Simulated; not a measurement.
## In2S2 bilayer, AB: dipole of the cell against applied field, fitted and tested on a withheld row

System: In2S2 bilayer, AB, 4 S and 4 In in the cell. Cell as run: a = 3.878, b = 3.878, c = 31.227 Å, angles 90.0, 90.0, 120.0°, 8 atoms. From the study “In2S2 bilayer (AB) in a perpendicular field”.

Method: plane-wave DFT, PBE-D3(BJ), built-in PAW; response to a field along the normal, atoms held. The program's warnings: xc potential rough in thin density. Semilocal functionals give gaps that are too small, and excitons are not included. Spin-orbit coupling is left out, which matters for the bands of elements this heavy.

Computed values, one withheld:

| applied field (V/Å) | dipole of the cell (e·Å) |
| --- | --- |
| -0.1 | -0.0996 |
| 0 | -0.0012 |
| 0.1 | 0.0972 |
| 0.2 | ? |
| 0.3 | 0.2942 |

Fit the rows given and predict the dipole of the cell at applied field = 0.2 V/Å.

**Law.** In a weak field the induced dipole is proportional to the field, so the points should lie on a straight line whose intercept is the permanent dipole. In symbols, p = c0 + c1 F, with dipole of the cell in e·Å.

**Fit.** Least squares on 4 rows: the means are 0.075 for F and 0.07265 for the value; the sums about the means are Sxx = 0.0875 and Sxy = 0.086145. So c1 = Sxy/Sxx = 0.984514 and c0 = 0.07265 − c1 × 0.075 = -0.0011886.

```
applied field (V/Å)  computed       fit  computed − fit
               -0.1   -0.0996  -0.09964         0.00004
                  0   -0.0012  -0.00119        -0.00001
                0.1    0.0972   0.09726        -0.00006
                0.3    0.2942   0.29417         0.00003
```

The slope, 0.985 e Å²/V, is the response of the cell; times 14.40 eV Å it is a polarisability volume α of 14.2 Å³. Over the cell's area of 13.02 Å², 4πα/A = 13.7 Å, which in a slab model is d (1 − 1/ε).

**Prediction.** At applied field = 0.2 V/Å the law predicts 0.19571 e·Å. The computed value is 0.1956 e·Å, 0.00011 below the prediction (0.1 % of it). The row lies between fitted rows, so this is an interpolation. The miss is 2.8 times the rms residual of the fit, 0.00004.

Wall times in the study that this comes from, which may hold more runs than are used here (PBE-D3(BJ), InS, 8 atoms, k-mesh 12×12×1, cutoff 420 eV), all on 4 threads of Intel Xeon at 2.50GHz (Skylake/Cascade Lake), shared host:

| run | runs | wall time |
| --- | --- | --- |
| SCF, bands and DOS | 1 | 48 s |
| SCF and bands | 4 | 40 to 53 s each |

[Logs are printed without paths, hosts, clocks, repeated set-up lines and the standing remarks that a program may print on its own settings, such as how far it seeks lower states.]

[Hosts, paths, dates, database ids (printed as entryN), source tags and the programs' standing remarks are cut or masked in the printed files.]

[Maps of the electrostatic potential energy from the program leave out the sawtooth potential of an applied field or a dipole correction, so their vacuum need not be flat; planar profiles and work functions include it.]
